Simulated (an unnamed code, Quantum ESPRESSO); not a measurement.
**Mo (Im-3m): electron–phonon coupling with Quantum ESPRESSO**

Wanted: phonons, linewidths and couplings of Mo (Im-3m) from a second program.

Main program and level: the unnamed code and Quantum ESPRESSO 7.5; DFT PBE, scalar-relativistic, plane waves, PAW, in the first sound run; inputs show where later runs differ.

## Step 1: Set-up

It takes space group Im-3m (No. 229, cubic). Conventional cell: a = 3.147 Å, b = 3.147 Å, c = 3.147 Å, α = 90.00°, β = 90.00°, γ = 90.00°. Nearest to Mo lie 8 Mo at 2.73 Å.

## Step 2: Relaxing cell and atoms

Lattice constant and positions set the bands and the force constants, so the cell is relaxed first.

Contents of input.yaml:

```yaml
crystal:
  lattice:
    - [-1.573415, 1.573415, 1.573415]
    - [1.573415, -1.573415, 1.573415]
    - [1.573415, 1.573415, -1.573415]
  atoms:
    - { symbol: Mo, position: [0.0, 0.0, 0.0] }
kpoints:
  mp_grid: { grid: [14, 14, 14] }
hamiltonian:
  xc: pbe
scf:
  occupations: { method: gaussian, width: 0.1 }
output:
  forces: true
  stress: true
  eigenvalues: true
relax:
  adjacent_minimum: "off"
  f_tol: 0.005
  max_steps: 80
  cell: { stress_tol: 0.05 }
```

On the command line:

```console
> dft run input.yaml --threads 4 --pin off --max-ram 8192MiB --backend cpu --events-out ev --progress --plain --runs-dir out
```

Numbers of over 12 decimals in the logs are rounded to 6 here.

The log of the run:

```text
[the first part of the log is left out]
  E_local      = -792.373138  (includes V_loc(G=0)·N_el)
  E_nonlocal   = 142.441257
  E_hartree    = 261.563324
  E_xc         = -183.450211
  E_vxc        = -228.955339  (∫ρ·V_xc dr)
  E_paw        = -3201.136533  (= ΣΔE_a)
  E_vpaw       = -143.768042  (= ΣTr[D̂ρ^β])
  E_aug_tail   = 0.000042  (compensation charges beyond the density's cutoff)
  E_ewald      = -1623.490817
  E_smearing   = -0.006245  (= −TS)
  E_closure    = 0.000000  (closes the sum)
  Σ components = -4956.011207   (vs F -4956.011207, Δ=0.00e0)
--- Forces (eV/Å), atoms counted from 1 ---
  atom   1  Mo    -0.00000000    -0.00000000     0.00000000
  max |Σ_I F_I| component: 7.19e-32 eV/Å
--- Stress (GPa, compression-positive) ---
       -0.000222       0.000000      -0.000000
        0.000000      -0.000222       0.000000
        0.000000      -0.000000      -0.000222
  P = ⅓ Tr σ = -0.0002 GPa (-0.002 kbar)
--- Band table (eV; the first three rows and the last of 104) ---
  k-point 0: bands = ["-40.4982", "-13.7845", "-13.7845", "-13.7845", "13.6156", "19.4508", "19.4508", "19.4508", "22.4287", "22.4287", "35.4794"]
  k-point 1: bands = ["-40.4860", "-13.8557", "-13.8065", "-13.7850", "13.8373", "19.3271", "19.4297", "19.6589", "22.2512", "22.4327", "35.6393"]
  k-point 2: bands = ["-40.4517", "-14.0522", "-13.8678", "-13.7864", "14.4471", "18.9990", "19.3286", "20.2689", "21.9371", "22.4571", "35.9424"]
  k-point 103: bands = ["-40.0698", "-14.7128", "-14.7128", "-14.7128", "15.4579", "15.4579", "24.6935", "24.6935", "24.6935", "29.7550", "29.7550"]
--- Relaxed structure (4 steps of the walk, 3 accepted, 1 SCFs on fresh bases) ---
  F+E_penalty+E_count = -4956.01120666 eV   max|allowed force component| = 0.000e0 eV/Å   (the final SCF, on the basis selected at the relaxed cell)
  cell:  # Å, volume = 15.8265 Å³
    - [-1.581641, 1.581641, 1.581641]
    - [1.581641, -1.581641, 1.581641]
    - [1.581641, 1.581641, -1.581641]
  atoms:
    - { symbol: Mo, position: [0.0, 0.0, 0.0] }
```

Run time: 2.3 s. Hardware: 4 threads of Arm Neoverse V1, shared host; peak memory 0.29 GiB.

Step by step:

```tsv
step	energy less that of the first step (eV)	largest force component (eV/Å)	pressure (GPa)	volume (Å³)
1	0.0000	0.0000	4.19	15.58
2	0.0083	0.0000	-7.32	16.31
3	-0.0031	0.0000	-0.19	15.84
4	-0.0031	0.0000	0.00	15.83
5	-0.0032	0.0000	0.00	15.83
```

The log counts 1 steps on a newly chosen plane-wave basis, not all of them marked here; energy and pressure can jump at such steps. Relaxation step 2 was tried and not accepted.

```tsv
conventional cell, symmetrised	before	after	change
a (Å)	3.147	3.163	+0.5 %
b (Å)	3.147	3.163	+0.5 %
c (Å)	3.147	3.163	+0.5 %
volume (Å³/atom)	15.58	15.83	+1.6 %
```

The relaxed structure:

```xyz
1
Lattice="-1.5816 1.5816 1.5816 1.5816 -1.5816 1.5816 1.5816 1.5816 -1.5816" Properties=species:S:1:pos:R:3 pbc="T T T"
Mo    0.0000    0.0000    0.0000
```

This step gave:

* pressure: -2.22e-4 GPa
* volume per atom: 15.83 Å³
* metallic on mesh: yes
* gap on the k-mesh: 0 eV

The largest force is now zero by symmetry and the largest stress component 2.2e-4 GPa.

## Step 3: Second program, ground state

ph.x needs a tightly converged ground state on the same k mesh; the cell is that of the step before.

This step: DFT PBE, scalar-relativistic, plane waves, GBRV ultrasoft pseudopotentials (Quantum ESPRESSO 7.5).

Contents of pw.in:

```
 &control
    calculation='scf',
    prefix='x',
    outdir='./tmp',
    pseudo_dir='./pseudo',
    tprnfor=.true.,
    tstress=.true.,
 /
 &system
    ibrav=0,
    nat=1,
    ntyp=1,
    ecutwfc=45.0,
    ecutrho=360.0,
    occupations='smearing',
    smearing='fd',
    degauss=0.00734986,
    nbnd=14,
 /
 &electrons
    conv_thr=1.0d-11,
    mixing_beta=0.5,
 /
ATOMIC_SPECIES
 Mo     95.9500  Mo.upf
CELL_PARAMETERS angstrom
    -1.581641162    1.581641162    1.581641162
     1.581641162   -1.581641162    1.581641162
     1.581641162    1.581641162   -1.581641162
ATOMIC_POSITIONS crystal
 Mo     0.000000000   0.000000000   0.000000000
K_POINTS automatic
 12 12 12 0 0 0
```

On the command line:

```console
> OMP_NUM_THREADS=1 mpirun -n 4 pw.x -nk 4 -in pw.in > pw.x.log
```

The log of the run:

```text
Program PWSCF v.7.5

     This program is part of the open-source Quantum ESPRESSO suite
     for quantum simulation of materials; please cite
         "P. Giannozzi et al., J. Phys.:Condens. Matter 21 395502 (2009);
         "P. Giannozzi et al., J. Phys.:Condens. Matter 29 465901 (2017);
         "P. Giannozzi et al., J. Chem. Phys. 152 154105 (2020);
     in publications or presentations arising from this work. More details at

     Message from routine setup:
     using ibrav=0 with symmetry is DISCOURAGED, use correct ibrav instead

     G-vector sticks info
     --------------------
     sticks:   dense  smooth     PW     G-vecs:    dense   smooth      PW
     Sum         723     363    139                12215     4321    1061

     Using Slab Decomposition

     bravais-lattice index     =            0
     lattice parameter (alat)  =       5.1769  a.u.
     unit-cell volume          =     106.8023 (a.u.)^3
     number of atoms/cell      =            1
     number of atomic types    =            1
     number of electrons       =        14.00
     number of Kohn-Sham states=           14
     kinetic-energy cutoff     =      45.0000  Ry
     charge density cutoff     =     360.0000  Ry
     scf convergence threshold =      1.0E-11
     mixing beta               =       0.5000
     number of iterations used =            8  plain     mixing
     Exchange-correlation= SLA  PW   PBE  PBE
                           (   1   4   3   4   0   0   0)

     celldm(1)=   5.176872  celldm(2)=   0.000000  celldm(3)=   0.000000
     celldm(4)=   0.000000  celldm(5)=   0.000000  celldm(6)=   0.000000

     crystal axes: (cart. coord. in units of alat)
               a(1) = (  -0.577350   0.577350   0.577350 )
               a(2) = (   0.577350  -0.577350   0.577350 )
               a(3) = (   0.577350   0.577350  -0.577350 )

     reciprocal axes: (cart. coord. in units 2 pi/alat)
               b(1) = ( -0.000000  0.866025  0.866025 )
               b(2) = (  0.866025 -0.000000  0.866025 )
               b(3) = (  0.866025  0.866025  0.000000 )

     PseudoPot. # 1 for Mo read from file:
     ./pseudo/Mo.upf
     Pseudo is Ultrasoft + core correction, Zval = 14.0
     Using radial grid of  889 points,  6 beta functions with:
                l(1) =   0
                l(2) =   0
                l(3) =   1
                l(4) =   1
                l(5) =   2
                l(6) =   2
     Q(r) pseudized with  6 coefficients,  rinner =    1.000   1.000   1.000
                                                       1.000   1.000

     atomic species   valence    mass     pseudopotential
     Mo               14.00    95.95000     Mo( 1.00)

     48 Sym. Ops., with inversion, found

   Cartesian axes

     site n.     atom                  positions (alat units)
         1        Mo     tau(   1) = (   0.0000000   0.0000000   0.0000000  )

     number of k points=    72  Fermi-Dirac smearing, width (Ry)=  0.0073
                       cart. coord. in units 2pi/alat
        k(    1) = (   0.0000000   0.0000000   0.0000000), wk =   0.0011574
        k(    2) = (   0.0721688   0.0721688   0.0000000), wk =   0.0138889
        k(    3) = (   0.1443376   0.1443376   0.0000000), wk =   0.0138889
        k(    4) = (   0.2165064   0.2165064   0.0000000), wk =   0.0138889
        k(    5) = (   0.2886751   0.2886751   0.0000000), wk =   0.0138889
        k(    6) = (   0.3608439   0.3608439   0.0000000), wk =   0.0138889
        k(    7) = (  -0.4330127  -0.4330127   0.0000000), wk =   0.0069444
        k(    8) = (   0.1443376   0.0721688   0.0721688), wk =   0.0277778
        k(    9) = (   0.2165064   0.1443376   0.0721688), wk =   0.0555556
        k(   10) = (   0.2886751   0.2165064   0.0721688), wk =   0.0555556
        k(   11) = (   0.3608439   0.2886751   0.0721688), wk =   0.0555556
        k(   12) = (   0.4330127   0.3608439   0.0721688), wk =   0.0555556
        k(   13) = (   0.2886751   0.1443376   0.1443376), wk =   0.0277778
        k(   14) = (   0.3608439   0.2165064   0.1443376), wk =   0.0555556
        k(   15) = (   0.4330127   0.2886751   0.1443376), wk =   0.0555556
        k(   16) = (   0.5051815   0.3608439   0.1443376), wk =   0.0277778
[...]
k(   65) = (  -0.7216878  -0.1443376  -0.1443376), wk =   0.0092593
        k(   66) = (  -0.0000000  -0.0000000   0.5773503), wk =   0.0069444
        k(   67) = (   0.0000000  -0.0721688   0.6495191), wk =   0.0277778
        k(   68) = (  -0.8660254  -0.1443376  -0.1443376), wk =   0.0138889
        k(   69) = (  -0.7938566  -0.0721688  -0.1443376), wk =   0.0277778
        k(   70) = (   0.0000000   0.0000000   0.7216878), wk =   0.0069444
        k(   71) = (  -0.8660254  -0.0721688  -0.0721688), wk =   0.0138889
        k(   72) = (  -0.8660254  -0.8660254  -0.8660254), wk =   0.0011574

     Dense  grid:    12215 G-vectors     FFT dimensions: (  32,  32,  32)

     Smooth grid:     4321 G-vectors     FFT dimensions: (  24,  24,  24)

     Initial potential from superposition of free atoms

     starting charge      13.9989, renormalised to      14.0000
     Starting wfcs are   13 randomized atomic wfcs +    1 random wfcs

     Self-consistent Calculation

     iteration #  1     ecut=    45.00 Ry     beta= 0.50
     Davidson diagonalization with overlap
     ethr =  1.00E-02,  avg # of iterations =  4.7

     Threshold (ethr) on eigenvalues was too large:
     Diagonalizing with lowered threshold

     Davidson diagonalization with overlap
     ethr =  2.79E-04,  avg # of iterations =  1.9

     total energy              =    -139.33426594 Ry
     estimated scf accuracy    <       0.03953856 Ry

     iteration #  2     ecut=    45.00 Ry     beta= 0.50
     Davidson diagonalization with overlap
     ethr =  2.82E-04,  avg # of iterations =  1.9

     total energy              =    -139.34069258 Ry
     estimated scf accuracy    <       0.00139279 Ry

     iteration #  3     ecut=    45.00 Ry     beta= 0.50
     Davidson diagonalization with overlap
     ethr =  9.95E-06,  avg # of iterations =  2.5

     total energy              =    -139.34078377 Ry
     estimated scf accuracy    <       0.00026326 Ry

     iteration #  4     ecut=    45.00 Ry     beta= 0.50
     Davidson diagonalization with overlap
     ethr =  1.88E-06,  avg # of iterations =  1.4

     total energy              =    -139.34078921 Ry
     estimated scf accuracy    <       0.00000165 Ry

     iteration #  5     ecut=    45.00 Ry     beta= 0.50
     Davidson diagonalization with overlap
[...]
23.2577  25.0861  33.3550  33.3904  39.2231  43.6878

          k =-0.4330-0.4330 0.0000 (   546 PWs)   bands (ev):

   -39.9819 -14.8625 -13.9478 -13.5294  15.8290  17.7338  22.6377  22.7310
    23.3476  25.7261  32.5019  32.9735  38.2156  43.0268

          k = 0.1443 0.0722 0.0722 (   557 PWs)   bands (ev):

   -40.1856 -13.7919 -13.5813 -13.5427  14.7358  19.3588  19.4725  20.6256
    22.1384  22.7952  36.4325  37.0562  37.1999  43.2998

          k = 0.2165 0.1443 0.0722 (   549 PWs)   bands (ev):

   -40.1317 -14.0790 -13.6783 -13.5541  15.6357  18.9002  19.2324  21.7418
    21.9464  22.9585  36.5250  37.3766  38.4789  42.7409

          k = 0.2887 0.2165 0.0722 (   550 PWs)   bands (ev):

   -40.0689 -14.3965 -13.8010 -13.5592  16.2815  18.4038  19.4676  22.1207
    23.1179  23.3018  35.3335  36.2950  40.3983  41.9652

          k = 0.3608 0.2887 0.0722 (   547 PWs)   bands (ev):

   -40.0140 -14.6630 -13.9072 -13.5629  16.2469  18.0259  20.5326  22.5161
    23.3597  24.9084  33.8886  34.4610  39.5181  42.8576

          k = 0.4330 0.3608 0.0722 (   541 PWs)   bands (ev):

   -39.9820 -14.8136 -13.9681 -13.5650  16.0618  17.8248  21.5443  22.6671
    23.7135  26.1113  32.5421  33.4517  38.0108  43.1265

          k = 0.2887 0.1443 0.1443 (   544 PWs)   bands (ev):

   -40.0774 -14.3258 -13.7741 -13.6008  16.4704  18.6369  18.8462  21.8568
    23.1187  23.3785  36.0474  36.8047  39.2042  41.3664

          k = 0.3608 0.2165 0.1443 (   546 PWs)   bands (ev):

   -40.0226 -14.5463 -13.9153 -13.6223  16.8306  18.2409  19.2804  22.1116
    23.4069  25.1033  34.4717  35.7487  38.9694  40.6877

          k = 0.4330 0.2887 0.1443 (   549 PWs)   bands (ev):

   -39.9822 -14.6960 -14.0331 -13.6317  16.6712  18.0278  20.1315  22.4750
    23.6146  26.8612  32.7713  34.4027  37.6095  42.3003

          k = 0.5052 0.3608 0.1443 (   540 PWs)   bands (ev):

   -39.9673 -14.7487 -14.0780 -13.6344  16.5638  17.9609  20.5311  22.5725
    23.8314  27.7373  31.8210  33.8801  37.1300  42.8007

          k = 0.4330 0.2165 0.2165 (   539 PWs)   bands (ev):

[...]
k =-0.0000-0.0000 0.1443 (   567 PWs)   bands (ev):

[...]
k = 0.0000-0.0722 0.2165 (   552 PWs)   bands (ev):

[...]
k = 0.0000-0.1443 0.2887 (   545 PWs)   bands (ev):

[...]
k = 0.0722-0.0722 0.2887 (   552 PWs)   bands (ev):

[...]
k =-0.0000-0.2165 0.3608 (   546 PWs)   bands (ev):

[...]
k = 0.0722-0.1443 0.3608 (   549 PWs)   bands (ev):

[...]
k = 0.0000-0.2887 0.4330 (   545 PWs)   bands (ev):

[...]
k = 0.0722-0.2165 0.4330 (   549 PWs)   bands (ev):

[...]
k = 0.1443-0.1443 0.4330 (   545 PWs)   bands (ev):

[...]
k =-0.8660-0.3608-0.3608 (   548 PWs)   bands (ev):

[...]
k =-0.7939-0.2887-0.3608 (   541 PWs)   bands (ev):

[...]
k =-0.7217-0.2165-0.3608 (   544 PWs)   bands (ev):

[...]
k =-0.7217-0.2887-0.2887 (   545 PWs)   bands (ev):

[...]
k =-0.6495-0.2165-0.2887 (   543 PWs)   bands (ev):

[...]
k = 0.2887 0.2887 0.2887 (   535 PWs)   bands (ev):

[...]
k = 0.3608 0.3608 0.2887 (   534 PWs)   bands (ev):

[...]
k = 0.4330 0.4330 0.2887 (   540 PWs)   bands (ev):

[...]
k = 0.0000 0.0000 0.2887 (   555 PWs)   bands (ev):

[...]
k = 0.4330 0.3608 0.3608 (   537 PWs)   bands (ev):

[...]
k = 0.0000-0.0722 0.3608 (   554 PWs)   bands (ev):

[...]
k =-0.0000-0.1443 0.4330 (   549 PWs)   bands (ev):

[...]
k = 0.0722-0.0722 0.4330 (   548 PWs)   bands (ev):

[...]
k = 0.0000-0.2165 0.5052 (   545 PWs)   bands (ev):

[...]
k = 0.0722-0.1443 0.5052 (   550 PWs)   bands (ev):

[...]
k =-0.8660-0.2887-0.2887 (   546 PWs)   bands (ev):

[...]
k =-0.7939-0.2165-0.2887 (   547 PWs)   bands (ev):

[...]
k =-0.7217-0.1443-0.2887 (   541 PWs)   bands (ev):

[...]
k =-0.7217-0.2165-0.2165 (   549 PWs)   bands (ev):

[...]
k = 0.4330 0.4330 0.4330 (   532 PWs)   bands (ev):

[...]
k = 0.0000 0.0000 0.4330 (   554 PWs)   bands (ev):

[...]
k =-0.0000-0.0722 0.5052 (   548 PWs)   bands (ev):

[...]
k = 0.0000-0.1443 0.5774 (   541 PWs)   bands (ev):

[...]
k = 0.0722-0.0722 0.5774 (   535 PWs)   bands (ev):

[...]
k =-0.8660-0.2165-0.2165 (   548 PWs)   bands (ev):

[...]
k =-0.7939-0.1443-0.2165 (   537 PWs)   bands (ev):

[...]
k =-0.7217-0.1443-0.1443 (   535 PWs)   bands (ev):

   -39.8667 -14.4827 -14.4827 -14.0521  16.8980  16.8980  20.3755  23.8785
[...]
k =-0.0000-0.0000 0.5774 (   534 PWs)   bands (ev):

   -39.8994 -14.4040 -14.2086 -14.2086  16.9895  17.2465  21.7622  21.7622
[...]
k = 0.0000-0.0722 0.6495 (   536 PWs)   bands (ev):

   -39.8632 -14.5001 -14.2944 -14.2353  16.5273  16.8431  22.0853  22.3833
[...]
k =-0.8660-0.1443-0.1443 (   540 PWs)   bands (ev):

   -39.8499 -14.5531 -14.3256 -14.2263  16.3762  16.6721  22.0880  22.5545
    25.1577  29.4755  31.0695  33.0106  39.8999  40.5983

          k =-0.7939-0.0722-0.1443 (   535 PWs)   bands (ev):

   -39.8395 -14.4989 -14.4093 -14.2520  16.2684  16.4133  22.2370  23.7044
    24.6943  29.4518  31.7348  31.8815  40.2508  40.8695

          k = 0.0000 0.0000 0.7217 (   534 PWs)   bands (ev):

   -39.8295 -14.4472 -14.3823 -14.3823  16.0529  16.2297  23.6378  23.6378
    24.4887  28.5530  32.0335  32.0335  39.8349  41.1763

          k =-0.8660-0.0722-0.0722 (   526 PWs)   bands (ev):

   -39.8172 -14.4750 -14.4140 -14.3879  15.9145  15.9716  23.9539  24.1508
    25.0279  29.9183  30.4210  31.0793  40.8949  41.1667

          k =-0.8660-0.8660-0.8660 (   490 PWs)   bands (ev):

   -39.8050 -14.4459 -14.4459 -14.4459  15.7332  15.7332  24.9813  24.9813
    24.9813  30.0282  30.0282  30.0282  40.4713  41.4995

     the Fermi energy is    21.0218 ev

!    total energy              =    -139.34079044 Ry
     estimated scf accuracy    <          7.5E-12 Ry
     smearing contrib. (-TS)   =      -0.00099990 Ry
     internal energy E=F+TS    =    -139.33979054 Ry

     The total energy is F=E-TS. E is the sum of the following terms:
     one-electron contribution =     -18.53961198 Ry
     hartree contribution      =      17.87333620 Ry
     xc contribution           =     -19.34914058 Ry
     ewald contribution        =    -119.32437419 Ry

     convergence has been achieved in   8 iterations

     Forces acting on atoms (cartesian axes, Ry/au):

     atom    1 type  1   force =     0.00000000    0.00000000    0.00000000

     Total force =     0.000000     Total SCF correction =     0.000000

     Computing stress (Cartesian axis) and pressure

          total   stress  (Ry/bohr**3)                   (kbar)     P=      -15.32
  -0.00010415  -0.00000000  -0.00000000          -15.32       -0.00       -0.00
  -0.00000000  -0.00010415   0.00000000           -0.00      -15.32        0.00
  -0.00000000   0.00000000  -0.00010415           -0.00        0.00      -15.32

     Writing all to output data dir ./tmp/x.save/ :
     XML data file, charge density, pseudopotentials, collected wavefunctions

   JOB DONE.
```

This step gave:

```
pressure : -1.532 GPa
```

With these potentials, mesh and smearing the cell is at -1.5 GPa, so it is not at its own rest, or the cutoff leaves a Pulay stress.

(Continued in part 2 of 4.)

[Logs are printed without paths, hosts, clocks, repeated set-up lines and the standing remarks that a program may print on its own settings, such as how far it seeks lower states.]

[Hosts, paths, dates, database ids (printed as entryN), source tags and the programs' standing remarks are cut or masked in the printed files.]
